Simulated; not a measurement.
# Simulated STM of honeycomb BAs on Ag(111), part 3 of 3

What would an STM show on honeycomb BAs on Ag(111) at several biases?

Plane-wave DFT, PBE-D3(BJ), built-in PAW (the session's first sound run).

So far. Step 2 (Relaxation): The work function of the upper face is 4.16 eV. Step 3 (Band densities for the images): Over the biases and setpoints the corrugation runs from 0.14 to 0.98 Å.

**4. A changed input**

Level of this step: plane-wave DFT, PBE-D3(BJ), built-in PAW; Tersoff-Hamann images.

A run with a changed input: it repeats the earlier run that gave the images with kpoints.mp_grid.grid from [12, 12, 1] to [3, 3, 1]; its output block differs too.

The input, input.yaml:

```yaml
crystal:
  lattice:
    - [5.8716522377, 0.0, 0.0]
    - [-2.9358261188, 5.085, 0.0]
    - [0.0, 0.0, 27.084087803]
  atoms:
    - { symbol: Ag, position: [0.0, 0.0, 0.3138374112] }
    - { symbol: Ag, position: [0.0, 0.5, 0.3138374112] }
    - { symbol: Ag, position: [0.5, 0.0, 0.3138374112] }
    - { symbol: Ag, position: [0.5, 0.5, 0.3138374112] }
    - { symbol: Ag, position: [0.3333333333, 0.1666666667, 0.4010237554] }
    - { symbol: Ag, position: [0.3333333333, 0.6666666667, 0.4010237554] }
    - { symbol: Ag, position: [0.8333333333, 0.1666666667, 0.4010237554] }
    - { symbol: Ag, position: [0.8333333333, 0.6666666667, 0.4010237554] }
    - { symbol: Ag, position: [0.1684263512, 0.3382965968, 0.486517984] }
    - { symbol: Ag, position: [0.1666666667, 0.8333333333, 0.4853609959] }
    - { symbol: Ag, position: [0.6617034032, 0.3301297543, 0.486517984] }
    - { symbol: Ag, position: [0.6698702457, 0.8315736488, 0.486517984] }
    - { symbol: Ag, position: [0.0123130128, 0.0118763799, 0.5708101541] }
    - { symbol: Ag, position: [-0.0118763799, 0.5004366329, 0.5708101541] }
    - { symbol: Ag, position: [0.4995633671, -0.0123130128, 0.5708101541] }
    - { symbol: Ag, position: [0.5, 0.5, 0.5746193129] }
    - { symbol: As, position: [0.5, 0.5, 0.677900533] }
    - { symbol: As, position: [0.8333333333, 0.1666666667, 0.6643255375] }
    - { symbol: As, position: [0.1666666667, 0.8333333333, 0.6639283593] }
    - { symbol: B, position: [0.5003160254, 0.8242178001, 0.6509082987] }
    - { symbol: B, position: [0.8239017747, 0.4996839746, 0.6509082987] }
    - { symbol: B, position: [0.1757821999, 0.1760982253, 0.6509082987] }
kpoints:
  mp_grid: { grid: [3, 3, 1] }
hamiltonian:
  xc: pbe
  dispersion: d3bj
scf:
  occupations: { method: fermi_dirac, width: 0.05 }
  convergence: { dr2_threshold: 1.0e-09 }
  n_extra_bands: 41
efield:
  axis: 3
  dipole_correction: true
  ramp_position: 0.97
  ramp_width: 0.06
output:
  band_densities: [{ e_range: [-1.0, 0] }, { e_range: [0, 1.0] }]
  write_potential: true
  write_density: true
  volumetric_format: npy
```

Launch:

```sh
> dft run input.yaml --threads 4 --pin off --max-ram 12288MiB --backend cpu --events-out ev --progress --plain --runs-dir out
```

Numbers of over 12 decimals in the logs are rounded to 6 here.

What it wrote:

```text
[...]
Crystal: 22 atoms, lattice volume = 808.659 Å³
Basis set: ecut = 420 eV, 15727 PW (Γ)
Bands: 220, of which v1, the nominal top of the filled ones, is band 179 counted from 1 (178 counted from 0)
Symmetry: 3 space group operations
[...]
k-points: 3 of 9 (time reversal used)
[...]
SCF iter   1: F=—  HF=-136489.676539 eV  |F-HF|=—  |Δ(HF+E_count)|=         —  Δρ=2.46e-3  dr2=1.69e-1  ethr=1.77e-3  p=0.001 e·Å  D=3.12e-4 V/Å  ΔV_dip=-0.01 eV  dr2_dipole=6.70e-3  V_vac-E_F(+/−)=4.32/4.33 eV  ⟨swp⟩=6.0  Hψ=2576  notcnv=0  defer=45
[...]
SCF iter  10: F=-136489.677932 eV  HF=-136489.677932 eV  |F-HF|=7.28e-10  |Δ(HF+E_count)|=   2.33e-9  Δρ=2.80e-7  dr2=7.20e-10  ethr=1.00e-12  p=0.040 e·Å  D=9.05e-3 V/Å  ΔV_dip=-0.25 eV  dr2_dipole=1.03e-14  V_vac-E_F(+/−)=4.18/4.42 eV  ⟨swp⟩=16.3  Hψ=2905  notcnv=0
SCF 1 converged in 10 iterations: F = -136489.677932 eV  dr2 = 7.20e-10
[...]
SCF converged after 10 iterations
Free energy (F): -136489.677932 eV
[...]
Internal energy: -136489.632216 eV  (E = F + TS)
E sigma→0 (E₀):  -136489.655074 eV
Entropy (-TS):   -0.045716 eV (-2.078 meV/atom)
Fermi energy:    4.602250 eV
Dipole field:    D = 0.009055 V/Å  (p = 0.040465 e·Å, saw-weighted, corrected)
Work function:   Φ+ = 4.1783 eV   Φ− = 4.4235 eV
[...]
--- Band table (eV) ---
  k-point 0: bands = [... 175 lower, 3.8581, 4.3408, 4.8396, 4.8772, 4.8772, 5.5951, 5.5951, 5.6025, ... 37 higher]
  k-point 1: bands = [... 175 lower, 3.1486, 3.8879, 4.2682, 4.4504, 4.7179, 5.1702, 5.3282, 5.5067, ... 37 higher]
  k-point 2: bands = [... 175 lower, 2.7693, 2.7700, 4.1553, 4.4678, 4.4737, 5.5417, 6.0521, 6.0686, ... 37 higher]
--- Band densities, each state counted as filled ---
  window                                       electrons  max residual (eV)  cut levels
  e_range: [-1, 0]                              6.000000             1.1e-6           0
  e_range: [0, 1]                               7.111111             1.5e-4           0
```

Elapsed: 14 s, on 4 threads of Intel Xeon Platinum 8488C (Sapphire Rapids), shared host; peak memory 2.5 GiB.

| quantity | this run | earlier run | difference |
| --- | --- | --- | --- |
| work function, upper face (eV) | 4.178 | 4.157 | 0.021 |
| work function, lower face (eV) | 4.424 | 4.408 | 0.015 |
| dipole along the normal (e·Å) | 0.04046 | 0.04146 | -9.9e-4 |
| decay constant at -1 V (Å⁻¹) | 1.241 | 1.213 | 0.028 |
| corrugation at -1 V, setpoint from 2.5 Å (Å) | 0.8265 | 0.9180 | -0.092 |
| decay constant at +1 V (Å⁻¹) | 1.047 | 1.056 | -0.0091 |
| corrugation at +1 V, setpoint from 2.5 Å (Å) | 0.7530 | 0.8360 | -0.083 |

What moves beyond 0.01 in its unit (for the dipole 0.5 % and 5e-5 e·Å, for corrugations under 0.1 Å a tenth of their size): corrugation at -1 V, setpoint from 2.5 Å (-0.0915 Å), corrugation at +1 V, setpoint from 2.5 Å (-0.0829 Å), dipole along the normal (-0.000994 e·Å), decay constant at -1 V (+0.0279 Å⁻¹) and work function, upper face (+0.0214 eV), among others.

The change shows in the results, which are not taken further.

**5. A changed input**

An input spoilt on purpose, to show how the run answers: it repeats the earlier run that gave the images with efield.amplitude to 5.0, and scf.max_iter set to 60; its output block differs too.

input.yaml, as its differences from that of step 4:

```diff
@@ -29,3 +29,3 @@
 kpoints:
-  mp_grid: { grid: [3, 3, 1] }
+  mp_grid: { grid: [12, 12, 1] }
 hamiltonian:
@@ -37,2 +37,3 @@
   n_extra_bands: 41
+  max_iter: 60
 efield:
@@ -42,2 +43,3 @@
   ramp_width: 0.06
+  amplitude: 5.0
 output:
```

What it wrote:

```text
[...]
Crystal: 22 atoms, lattice volume = 808.659 Å³
Basis set: ecut = 420 eV, 15727 PW (Γ)
Bands: 220, of which v1, the nominal top of the filled ones, is band 179 counted from 1 (178 counted from 0)
Symmetry: 3 space group operations
[...]
k-points: 26 of 144 (time reversal used)
[...]
SCF iter   1: F=—  HF=-136524.848903 eV  |F-HF|=—  |Δ(HF+E_count)|=         —  Δρ=4.65e-2  dr2=8.76e1  ethr=3.10e-3  p=10.998 e·Å  D=2.46e0 V/Å  ΔV_dip=-66.65 eV  dr2_dipole=4.01e1  V_vac-E_F(+/−)=37.45/1.47 eV  ⟨swp⟩=11.6  Hψ=34501  notcnv=0  defer=547
[...]
SCF iter  13: F=-136516.458308 eV  HF=-136516.458308 eV  |F-HF|=1.14e-9  |Δ(HF+E_count)|=   2.44e-9  Δρ=2.46e-7  dr2=5.76e-10  ethr=1.00e-12  p=10.647 e·Å  D=2.38e0 V/Å  ΔV_dip=-64.53 eV  dr2_dipole=9.92e-12  V_vac-E_F(+/−)=36.38/-1.04 eV  ⟨swp⟩=24.7  Hψ=42280  notcnv=0
WARN: efield: at this solve's end the planar-averaged density reaches 6.46e-3 e/Å³ inside the ramp window [0.9331, 0.1976] (bound 1e-5 e/Å³); the window's nearer edge stands 3.15 Å from this solve's nearest atom along the axis. Its free energy, forces, stress, dipole, levels and responses can be off, and this figure does not tell by how much. The cell may have no vacuum along `efield.axis`. A short vacuum, a low `basis.ecutwfc` or `basis.ecutrho_ratio` and negative occupations (`scf.occupations.method`) can put density there. See the manual's quickstart, § The vacuum guard
SCF 1 converged in 13 iterations: F = -136516.458308 eV  dr2 = 5.76e-10
[...]
SCF converged after 13 iterations
Free energy (F): -136516.458308 eV
[...]
Internal energy: -136516.417644 eV  (E = F + TS)
E sigma→0 (E₀):  -136516.437976 eV
Entropy (-TS):   -0.040664 eV (-1.848 meV/atom)
Fermi energy:    2.492745 eV
Dipole field:    D = 2.382532 V/Å  (p = 10.647377 e·Å, saw-weighted, corrected)
Work function:   not extracted (applied field tilts the vacuum); planar V_es + V_field profile in the machine report
[...]
Vacuum region:   at the solve's end the planar-averaged density reaches 6.46e-3 e/Å³ inside the ramp window [0.9331, 0.1976] (bound 1e-5 e/Å³)
[...]
--- Band table (eV; the first three rows and the last of 26) ---
  k-point 0: bands = [... 175 lower, 1.8111, 1.8111, 2.6826, 2.7022, 2.7022, 3.3991, 3.3991, 3.4185, ... 37 higher]
  k-point 1: bands = [... 175 lower, 1.8079, 1.9074, 2.2564, 2.5858, 2.6492, 3.0679, 3.3554, 3.3886, ... 37 higher]
  k-point 2: bands = [... 175 lower, 1.7493, 1.8345, 2.0691, 2.3706, 2.5264, 2.7195, 3.3025, 3.4188, ... 37 higher]
  k-point 25: bands = [... 175 lower, 0.6608, 0.6645, 2.0682, 2.2554, 2.2646, 3.4895, 3.9342, 3.9348, ... 37 higher]
--- Band densities, each state counted as filled ---
  window                                       electrons  max residual (eV)  cut levels
  e_range: [-1, 0]                              5.500000             2.1e-6           0
  e_range: [0, 1]                               6.152778             4.2e-4           0
```

The job ended after 3.2 min (4 threads; peak memory 6.5 GiB).

| quantity | this run | earlier run | difference |
| --- | --- | --- | --- |
| dipole along the normal (e·Å) | 10.65 | 0.04146 | 11 |
| decay constant at -1 V (Å⁻¹) | 2.492 | 1.213 | 1.3 |
| corrugation at -1 V, setpoint from 2.5 Å (Å) | 0.7329 | 0.9180 | -0.19 |
| decay constant at +1 V (Å⁻¹) | 2.454 | 1.056 | 1.4 |
| corrugation at +1 V, setpoint from 2.5 Å (Å) | 0.7452 | 0.8360 | -0.091 |

The applied field differs between the two, so the dipoles differ in any case.

Besides the dipole, what moves beyond 0.01 in its unit (for the dipole 0.5 % and 5e-5 e·Å, for corrugations under 0.1 Å a tenth of their size): decay constant at +1 V (+1.4 Å⁻¹), decay constant at -1 V (+1.28 Å⁻¹), corrugation at -1 V, setpoint from 2.5 Å (-0.185 Å) and corrugation at +1 V, setpoint from 2.5 Å (-0.0907 Å).

In so strong a field the program warns of density in the ramp of the sawtooth; these numbers are not the system's.

**6. Summary of results**

- work function: 4.16 eV
- filled states, sample bias -0.3 V, setpoint the mean density at 2.5 Å: corrugation 0.98 Å, highest over As
- filled states, sample bias -0.3 V, setpoint the mean density at 4 Å: corrugation 0.58 Å, highest over As
- filled states, sample bias -1 V, setpoint the mean density at 2.5 Å: corrugation 0.92 Å, highest over As
- filled states, sample bias -1 V, setpoint the mean density at 4 Å: corrugation 0.60 Å, highest over As
- filled states, sample bias -2 V, setpoint the mean density at 2.5 Å: corrugation 0.93 Å, highest over As
- filled states, sample bias -2 V, setpoint the mean density at 4 Å: corrugation 0.59 Å, highest over As
- empty states, sample bias +0.3 V, setpoint the mean density at 2.5 Å: corrugation 0.95 Å, highest over As
- empty states, sample bias +0.3 V, setpoint the mean density at 4 Å: corrugation 0.52 Å, highest over As
- empty states, sample bias +1 V, setpoint the mean density at 2.5 Å: corrugation 0.84 Å, highest over As
- empty states, sample bias +1 V, setpoint the mean density at 4 Å: corrugation 0.43 Å, highest over As
- empty states, sample bias +2 V, setpoint the mean density at 2.5 Å: corrugation 0.52 Å, highest over As
- empty states, sample bias +2 V, setpoint the mean density at 4 Å: corrugation 0.14 Å, highest over As

What this shows: The bright spots lie over As in the filled states and over As in the empty states, with corrugations from 0.14 to 0.98 Å. Between 3 and 5 Å the density falls as exp(−2κz) with κ from 0.83 to 1.26 Å⁻¹, so the current drops by a factor of 5.3 to 12 per ångström. The Tersoff-Hamann model takes an s-wave tip and leaves out forces between tip and sample. Images nearer than 3 Å are at the edge of what it can describe. The metal is strained in the plane to fit the layer, and one registry was run. Spin-orbit coupling is left out, which matters for the bands of elements this heavy.

[Logs are printed without paths, hosts, clocks, repeated set-up lines and the standing remarks that a program may print on its own settings, such as how far it seeks lower states.]

[Hosts, paths, dates, database ids (printed as entryN), source tags and the programs' standing remarks are cut or masked in the printed files.]
